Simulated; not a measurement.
# Ag(111) / 2 × (2 Au(111), 2 Ag(111)) / Ag(111): do interface resistances add?, part 2 of 2

Wanted: transmission through repeats of Ag(111) / 2 × (2 Au(111), 2 Ag(111)) / Ag(111).

unnamed code; plane-wave DFT, PBE, PAW files; ballistic transport by layer matching (Landauer), zero bias.

So far, transmission per spin nearest the Fermi level: step 2 (with 2 films) 0.670; step 3 (18 atoms, bilayers 3) 0.633.

### Step 4. With 4 films, bilayers 4

The stack now holds 4 films; the k-mesh follows the cell, and the energies span -0.27 to 0.27 eV.

System of this step: Ag(111) / 4 × (2 Au(111), 2 Ag(111)) / Ag(111). The cell holds 22 atoms: 14 Ag and 8 Au. Cell: a = 2.889 Å, b = 2.889 Å, c = 51.819 Å, α = 91.6°, β = 88.4°, γ = 120.0°. It derives from Ag and Au. Regions: lead, 8 atoms (8 Ag); films, 14 atoms (8 Au and 6 Ag). The structure is stacked along c, and the current runs across the ab planes.

Input file input.yaml:

```yaml
crystal:
  lattice:
    - [2.8893797293, 0.0, 0.0]
    - [-1.4446898646, 2.5022762467, 0.0]
    - [1.4446898646, -0.8340920822, 51.7917664901]
  atoms:
    - { symbol: Ag, position: [0.9924081605, 0.0075918395, 0.0227755185] }
    - { symbol: Ag, position: [0.3105578148, 0.6894421852, 0.0683265555] }
    - { symbol: Ag, position: [0.6287074692, 0.3712925308, 0.1138775924] }
    - { symbol: Ag, position: [0.9468571235, 0.0531428765, 0.1594286294] }
    - { symbol: Au, position: [0.2650510032, 0.7349489968, 0.2048469905] }
    - { symbol: Au, position: [0.5832891081, 0.4167108919, 0.2501326758] }
    - { symbol: Ag, position: [0.9014829877, 0.0985170123, 0.295551037] }
    - { symbol: Ag, position: [0.219632642, 0.780367358, 0.3411020739] }
    - { symbol: Au, position: [0.5378265216, 0.4621734784, 0.3865204351] }
    - { symbol: Au, position: [0.8560646265, 0.1439353735, 0.4318061204] }
    - { symbol: Ag, position: [0.1742585062, 0.8257414938, 0.4772244815] }
    - { symbol: Ag, position: [0.4924081605, 0.5075918395, 0.5227755185] }
    - { symbol: Au, position: [0.8106020401, 0.1893979599, 0.5681938796] }
    - { symbol: Au, position: [0.128840145, 0.871159855, 0.6134795649] }
    - { symbol: Ag, position: [0.4470340246, 0.5529659754, 0.6588979261] }
    - { symbol: Ag, position: [0.765183679, 0.234816321, 0.704448963] }
    - { symbol: Au, position: [0.0833775586, 0.9166224414, 0.7498673242] }
    - { symbol: Au, position: [0.4016156635, 0.5983843365, 0.7951530095] }
    - { symbol: Ag, position: [0.7198095431, 0.2801904569, 0.8405713706] }
    - { symbol: Ag, position: [0.0379591975, 0.9620408025, 0.8861224076] }
    - { symbol: Ag, position: [0.3561088518, 0.6438911482, 0.9316734445] }
    - { symbol: Ag, position: [0.6742585062, 0.3257414938, 0.9772244815] }
kpoints:
  mp_grid: { grid: [15, 15, 1] }
hamiltonian:
  xc: pbe
scf:
  occupations: { method: fermi_dirac, width: 0.1 }
output:
  transmission:
    leads: [[0, 1]]
    kmesh: [28, 28]
    e_range: [-0.27, 0.27]
    de: 0.036
  write_potential: true
  write_density: true
  volumetric_format: npy
```

Command:

```console
$ dft run input.yaml --threads 4 --pin off --max-ram 8192MiB --backend cpu --events-out ev --progress --plain --runs-dir out
```

Numbers of over 12 decimals in the logs are rounded to 6 here.

Output:

```text
[...]
Crystal: 22 atoms, lattice volume = 374.456 Å³
Basis set: ecut = 420 eV, 7307 PW (Γ)
Bands: 251, of which v1, the nominal top of the filled ones, is band 209 counted from 1 (208 counted from 0)
Symmetry: 4 space group operations
k-points: 64 of 225
[...]
--- Transmission ---
  basis      : 61 plane waves across, 69 finite elements along
  points     : 211, standing for a mesh of 28 x 28
[...]
filled         : 33.2 meV over the level at which it is neutral
    channels       : 7.844388e-1 a spin
[...]
slowest decay  : 0.0463 /Å at (-0.0714, 0.0714)
  junction   : crystal 0 to crystal 0, 0.70 to 50.13 Å
    transmission   : 6.278988e-1 a spin
[...]
resistance     : 3.0513e-4 Ω µm² beyond half of each lead's own
[key lines of the parts left out:]
SCF converged after 10 iterations
Free energy (F): -211462.503705 eV
Fermi energy:    18.668202 eV
```

It took 3.5 min on 4 threads of Intel Xeon 6975P-C (Granite Rapids), shared host; peak memory 4.5 GiB.

This step gave:

* free energy: -211462.5037 eV
* energy at zero smearing: -211462.3996 eV
* Fermi energy: 18.67 eV
* step of the lead's potential: 0.5 meV
* ballistic conductance of the lead: 8.44e14 S/m²
* estimated errors of the lead's conductance: 0, 3.6, 0 % (band edges, k-mesh, distance from neutral)
* lead conductance per cell: 0.7873 G₀
* conductance of the junction: 6.71e14 S/m²
* junction conductance per cell: 0.6261 G₀
* estimated errors of the junction's conductance: 0, 0.1, 5.7, 0.1, 0.5 % (energy step, band edges, k-mesh, leads' steps, distance from neutral)
* area resistance that the stack adds (contact term taken off, spin by spin): 0.3051 fΩ m²

Per spin. Transmission, zone mean against energy, zero at the Fermi level:

| energy (eV) | transmission, zone mean |
| --- | --- |
| -0.270 | 0.649 |
| -0.234 | 0.645 |
| -0.198 | 0.635 |
| -0.162 | 0.623 |
| -0.126 | 0.619 |
| -0.090 | 0.617 |
| -0.054 | 0.618 |
| -0.018 | 0.627 |
| 0.018 | 0.628 |
| 0.054 | 0.625 |
| 0.090 | 0.639 |
| 0.126 | 0.640 |
| 0.162 | 0.665 |
| 0.198 | 0.706 |
| 0.234 | 0.688 |
| 0.270 | 0.687 |

The conductance of the junction is 6.7e14 S/m², 1.8 % under the 6.8e14 S/m² of the last finished run, within the error estimates, leads' steps apart, of 4.9 and 5.7 %.

### Step 5. With 5 films, bilayers 5

The stack now holds 5 films; the k-mesh follows the cell, and the energies span -0.27 to 0.27 eV.

System of this step: Ag(111) / 5 × (2 Au(111), 2 Ag(111)) / Ag(111). The cell holds 26 atoms: 16 Ag and 10 Au. Its edges and angles: a = 2.889 Å, b = 2.889 Å, c = 61.224 Å, α = 88.6°, β = 91.4°, γ = 120.0°. It derives from Ag and Au. Regions: lead, 8 atoms (8 Ag); films, 18 atoms (10 Au and 8 Ag). The structure is stacked along c, and the current runs across the ab planes.

Input file input.yaml:

```yaml
crystal:
  lattice:
    - [2.8893797293, 0.0, 0.0]
    - [-1.4446898646, 2.5022762467, 0.0]
    - [-1.4446898646, 0.8340920822, 61.2009551077]
  atoms:
    - { symbol: Ag, position: [0.006424651, 0.993575349, 0.019273953] }
    - { symbol: Ag, position: [0.3526072864, 0.6473927136, 0.0578218591] }
    - { symbol: Ag, position: [0.6987899217, 0.3012100783, 0.0963697652] }
    - { symbol: Ag, position: [0.0449725571, 0.9550274429, 0.1349176713] }
    - { symbol: Au, position: [0.3911177665, 0.6088822335, 0.1733532995] }
    - { symbol: Au, position: [0.7372255499, 0.2627744501, 0.2116766497] }
    - { symbol: Ag, position: [0.0833707593, 0.9166292407, 0.2501122779] }
    - { symbol: Ag, position: [0.4295533947, 0.5704466053, 0.288660184] }
    - { symbol: Au, position: [0.7756986041, 0.2243013959, 0.3270958122] }
    - { symbol: Au, position: [0.1218063875, 0.8781936125, 0.3654191624] }
    - { symbol: Ag, position: [0.4679515969, 0.5320484031, 0.4038547906] }
    - { symbol: Ag, position: [0.8141342322, 0.1858657678, 0.4424026967] }
    - { symbol: Au, position: [0.1602794416, 0.8397205584, 0.4808383249] }
    - { symbol: Au, position: [0.506387225, 0.493612775, 0.5191616751] }
    - { symbol: Ag, position: [0.8525324344, 0.1474675656, 0.5575973033] }
    - { symbol: Ag, position: [0.1987150698, 0.8012849302, 0.5961452094] }
    - { symbol: Au, position: [0.5448602792, 0.4551397208, 0.6345808376] }
    - { symbol: Au, position: [0.8909680626, 0.1090319374, 0.6729041878] }
    - { symbol: Ag, position: [0.237113272, 0.762886728, 0.711339816] }
    - { symbol: Ag, position: [0.5832959074, 0.4167040926, 0.7498877221] }
    - { symbol: Au, position: [0.9294411168, 0.0705588832, 0.7883233503] }
    - { symbol: Au, position: [0.2755489002, 0.7244510998, 0.8266467005] }
    - { symbol: Ag, position: [0.6216941096, 0.3783058904, 0.8650823287] }
    - { symbol: Ag, position: [0.9678767449, 0.0321232551, 0.9036302348] }
    - { symbol: Ag, position: [0.3140593803, 0.6859406197, 0.9421781409] }
    - { symbol: Ag, position: [0.6602420157, 0.3397579843, 0.980726047] }
kpoints:
  mp_grid: { grid: [15, 15, 1] }
hamiltonian:
  xc: pbe
scf:
  occupations: { method: fermi_dirac, width: 0.1 }
output:
  transmission:
    leads: [[0, 1]]
    kmesh: [28, 28]
    e_range: [-0.27, 0.27]
    de: 0.036
  write_potential: true
  write_density: true
  volumetric_format: npy
```

Output:

```text
[...]
Crystal: 26 atoms, lattice volume = 442.485 Å³
Basis set: ecut = 420 eV, 8647 PW (Γ)
Bands: 297, of which v1, the nominal top of the filled ones, is band 247 counted from 1 (246 counted from 0)
Symmetry: 4 space group operations
k-points: 64 of 225
[...]
--- Transmission ---
  basis      : 61 plane waves across, 82 finite elements along
  points     : 211, standing for a mesh of 28 x 28
[...]
filled         : 30.1 meV over the level at which it is neutral
    channels       : 7.844388e-1 a spin
[...]
slowest decay  : 0.0453 /Å at (0.0714, 0.0000)
  junction   : crystal 0 to crystal 0, 0.70 to 59.54 Å
    transmission   : 6.243337e-1 a spin
[...]
resistance     : 3.1094e-4 Ω µm² beyond half of each lead's own
[key lines of the parts left out:]
SCF converged after 10 iterations
Free energy (F): -252942.315919 eV
Fermi energy:    18.734931 eV
```

Run time: 4.8 min. Hardware: 4 threads; peak memory 6.2 GiB; 18 min of CPU time.

Numbers from this step:

```yaml
free_energy: -252942.3159 eV
energy_at_zero_smearing: -252942.1976 eV
fermi_energy: 18.73 eV
lead_conductance_per_cell: 0.7871 G₀
conductance_of_the_junction: 6.68e14 S/m²
junction_conductance_per_cell: 0.6236 G₀
estimated_errors_of_the_junction_s_conductance: 0.2, 0.1, 6, 0.1, 0.3 % (energy step, band edges, k-mesh, leads' steps, distance from neutral)
area_resistance_that_the_stack_adds_contact_term_taken_off_spin_by_spin: 0.3109 fΩ m²
```

Per spin. Transmission, zone mean against energy, zero at the Fermi level:

| energy (eV) | transmission, zone mean |
| --- | --- |
| -0.270 | 0.627 |
| -0.234 | 0.622 |
| -0.198 | 0.618 |
| -0.162 | 0.617 |
| -0.126 | 0.622 |
| -0.090 | 0.617 |
| -0.054 | 0.614 |
| -0.018 | 0.630 |
| 0.018 | 0.624 |
| 0.054 | 0.622 |
| 0.090 | 0.628 |
| 0.126 | 0.620 |
| 0.162 | 0.640 |
| 0.198 | 0.683 |
| 0.234 | 0.673 |
| 0.270 | 0.674 |

The conductance of the junction is 6.7e14 S/m², 0.40 % under the 6.7e14 S/m² of the last finished run, within the error estimates, leads' steps apart, of 5.7 and 6 %.

### Step 6. The ladder

Times are for 4 threads of Intel Xeon 6975P-C (Granite Rapids), shared host. Results by setting:

| no. | bilayers | area resistance that the stack adds (contact term taken off, spin by spin) (fΩ m²) | conductance of the junction (S/m²) | time | memory (GiB) |
| --- | --- | --- | --- | --- | --- |
| 1 | 2 | 0.2057 | 7.19e14 | 3.9 min | 2.1 |
| 2 | 3 | 0.2772 | 6.83e14 | 60 s | 2.1 |
| 3 | 4 | 0.3051 | 6.71e14 | 3.5 min | 4.5 |
| 4 | 5 | 0.3109 | 6.68e14 | 4.8 min | 6.2 |

### Step 7. With 3 films

A repeat with a deliberate mistake in the input, to see how the program answers it.

This step: plane-wave DFT, PBE, PAW files; ballistic transport by layer matching (Landauer), zero bias; changed: total_charge = 6, scf.max_iter = 80.

System of this step: Ag(111) / 3 × (2 Au(111), 2 Ag(111)) / Ag(111). The cell holds 18 atoms: 12 Ag and 6 Au. Cell: a = 2.889 Å, b = 2.889 Å, c = 42.383 Å, α = 90.0°, β = 90.0°, γ = 120.0°. It derives from Ag and Au. Regions: lead, 8 atoms (8 Ag); films, 10 atoms (6 Au and 4 Ag). The structure is stacked along c, and the current runs across the ab planes. The cell carries charge +6.

Input file input.yaml:

```yaml
crystal:
  lattice:
    - [2.8893797293, 0.0, 0.0]
    - [-1.4446898646, 2.5022762467, 0.0]
    - [0.0, 0.0, 42.3825778725]
  atoms:
    - { symbol: Ag, position: [0.0, 0.0, 0.0278318213] }
    - { symbol: Ag, position: [0.3333333333, 0.6666666667, 0.083495464] }
    - { symbol: Ag, position: [0.6666666667, 0.3333333333, 0.1391591067] }
    - { symbol: Ag, position: [0.0, 0.0, 0.1948227493] }
    - { symbol: Au, position: [0.3333333333, 0.6666666667, 0.2503242613] }
    - { symbol: Au, position: [0.6666666667, 0.3333333333, 0.3056636427] }
    - { symbol: Ag, position: [0.0, 0.0, 0.3611651547] }
    - { symbol: Ag, position: [0.3333333333, 0.6666666667, 0.4168287973] }
    - { symbol: Au, position: [0.6666666667, 0.3333333333, 0.4723303093] }
    - { symbol: Au, position: [0.0, 0.0, 0.5276696907] }
    - { symbol: Ag, position: [0.3333333333, 0.6666666667, 0.5831712027] }
    - { symbol: Ag, position: [0.6666666667, 0.3333333333, 0.6388348453] }
    - { symbol: Au, position: [0.0, 0.0, 0.6943363573] }
    - { symbol: Au, position: [0.3333333333, 0.6666666667, 0.7496757387] }
    - { symbol: Ag, position: [0.6666666667, 0.3333333333, 0.8051772507] }
    - { symbol: Ag, position: [0.0, 0.0, 0.8608408933] }
    - { symbol: Ag, position: [0.3333333333, 0.6666666667, 0.916504536] }
    - { symbol: Ag, position: [0.6666666667, 0.3333333333, 0.9721681787] }
kpoints:
  mp_grid: { grid: [15, 15, 1] }
hamiltonian:
  xc: pbe
scf:
  occupations: { method: fermi_dirac, width: 0.1 }
  max_iter: 80
output:
  transmission:
    leads: [[0, 1]]
    kmesh: [28, 28]
    e_range: [-0.27, 0.27]
    de: 0.036
  write_potential: true
  write_density: true
  volumetric_format: npy
total_charge: 6
```

Output:

```text
[...]
Crystal: 18 atoms, lattice volume = 306.427 Å³
Basis set: ecut = 420 eV, 5961 PW (Γ)
Bands: 202, of which v1, the nominal top of the filled ones, is band 168 counted from 1 (167 counted from 0)
Symmetry: 12 space group operations
[...]
k-points: 27 of 225
[...]
SCF iter   1: F=—  HF=-170101.390730 eV  |F-HF|=—  |Δ(HF+E_count)|=         —  Δρ=1.13e-1  dr2=4.02e1  ethr=1.77e-3  ⟨swp⟩=4.5  Hψ=16257  notcnv=0  defer=333
[...]
SCF iter  13: F=-170090.433294 eV  HF=-170090.433294 eV  |F-HF|=5.65e-8  |Δ(HF+E_count)|=   2.13e-8  Δρ=3.14e-6  dr2=6.23e-8  ethr=2.98e-11  ⟨swp⟩=9.3  Hψ=20604  notcnv=0
SCF 1 converged in 13 iterations: F = -170090.433294 eV  dr2 = 6.23e-8
[...]
transmission: 440 of 4400 steps passed
transmission: 880 of 4400 steps passed
[...]
transmission: 4400 of 4400 steps passed
Second SCF, for the conductance: iteration 1, dr2 1.746e-2 eV
Second SCF, for the conductance: iteration 2, dr2 1.022e-2 eV
Second SCF, for the conductance: iteration 3, dr2 3.372e-3 eV
Second SCF, for the conductance: iteration 4, dr2 6.496e-4 eV
Second SCF, for the conductance: iteration 5, dr2 1.369e-4 eV
Second SCF, for the conductance: iteration 6, dr2 5.255e-5 eV
Second SCF, for the conductance: iteration 7, dr2 3.530e-6 eV
Second SCF, for the conductance: iteration 8, dr2 1.148e-6 eV
Second SCF, for the conductance: iteration 9, dr2 8.730e-8 eV
transmission: 440 of 4400 steps passed
transmission: 880 of 4400 steps passed
[...]
transmission: 4400 of 4400 steps passed
SCF converged after 13 iterations
Free energy (F): -170090.433294 eV
[...]
Internal energy: -170090.302050 eV  (E = F + TS)
E sigma→0 (E₀):  -170090.367672 eV
Entropy (-TS):   -0.131245 eV (-7.291 meV/atom)
Fermi energy:    17.391256 eV
[...]
--- Band table (eV; the first three rows and the last of 27) ---
  k-point 0: bands = [... 164 lower, 15.3698, 15.4989, 15.4989, 15.5011, 15.5011, 15.9996, 15.9996, 16.0428, ... 30 higher]
  k-point 1: bands = [... 164 lower, 15.4180, 15.4405, 15.4735, 15.5253, 15.5693, 15.8120, 15.9258, 16.0069, ... 30 higher]
  k-point 2: bands = [... 164 lower, 15.4405, 15.4939, 15.5388, 15.6306, 15.6593, 16.0242, 16.0682, 16.1097, ... 30 higher]
  k-point 26: bands = [... 164 lower, 21.1350, 21.1363, 21.3382, 21.3382, 21.9113, 21.9113, 21.9624, 22.1198, ... 30 higher]
--- Transmission ---
  basis      : 61 plane waves across, 55 finite elements along
  points     : 80, standing for a mesh of 28 x 28
  filling    : by a second SCF (9 iterations) under fermi_dirac of width 0.025852 eV on a mesh of 28 x 28 x 4, whose Fermi level is 17.361469 eV
[...]
filled         : 6.2 meV over the level at which it is neutral
    channels       : 5.982143e-1 a spin
[...]
slowest decay  : 0.1251 /Å at (0.3214, 0.1429)
  junction   : crystal 0 to crystal 0, 0.70 to 40.72 Å
    transmission   : 5.225743e-1 a spin
[...]
resistance     : 2.4828e-4 Ω µm² beyond half of each lead's own
```

Elapsed: 6.9 min, on 4 threads; peak memory 7.6 GiB.

Residual by cycle:

cycle, log10 residual and a bar from the least value:
```
        1        1.6 ##############################
        2        0.7 ###########################
        3        0.3 #########################
        4       -0.1 ########################
        5       -0.5 #######################
        6       -1.5 ###################
        8       -3.6 ############
        9       -4.3 ##########
       10       -5.0 ########
       11       -5.7 #####
       12       -6.4 ###
       13       -7.2
```

The run finished. A setting was moved off its sound value on purpose, so it serves as a test and not as the result.

The fault put into the input: a charge that the system can't hold (total_charge = 6).

Side by side:

| quantity | this run | sound run | difference |
| --- | --- | --- | --- |
| free energy (eV) | -170090.43 | -169982.70 | -108 |
| energy at zero smearing (eV) | -170090.37 | -169982.62 | -108 |
| Fermi energy (eV) | 17.391 | 18.546 | -1.15 |
| step of the lead's potential (meV) | 4.6 | 1.6 | 3.00 |
| ballistic conductance of the lead (S/m²) | 6.470e14 | 8.432e14 | -2.0e14 |
| lead conductance per cell (G₀) | 0.60371 | 0.78687 | -0.183 |
| conductance of the junction (S/m²) | 5.574e14 | 6.835e14 | -1.3e14 |
| junction conductance per cell (G₀) | 0.52014 | 0.63776 | -0.118 |
| area resistance that the stack adds (contact term taken off, spin by spin) (fΩ m²) | 0.24828 | 0.27722 | -0.0289 |

One result that differs is the step of the lead's potential, 4.6 meV against 1.6 meV.

### Step 8. What came out

```
area resistance, 2 films : 0.206 fΩ m²
area resistance, 3 films : 0.277 fΩ m²
area resistance, 4 films : 0.305 fΩ m²
area resistance, 5 films : 0.311 fΩ m²
```

In words: The stack adds 0.21 fΩ m² with 2 films and 0.31 fΩ m² with 5. From 3 films on no step exceeds the two runs' error estimates together, so further interfaces add little that these runs resolve. Atoms sit on ideal sites and aren't relaxed. Spin-orbit coupling is left out, which matters for Au.

[Logs are printed without paths, hosts, clocks, repeated set-up lines and the standing remarks that a program may print on its own settings, such as how far it seeks lower states.]

[Hosts, paths, dates, database ids (printed as entryN), source tags and the programs' standing remarks are cut or masked in the printed files.]
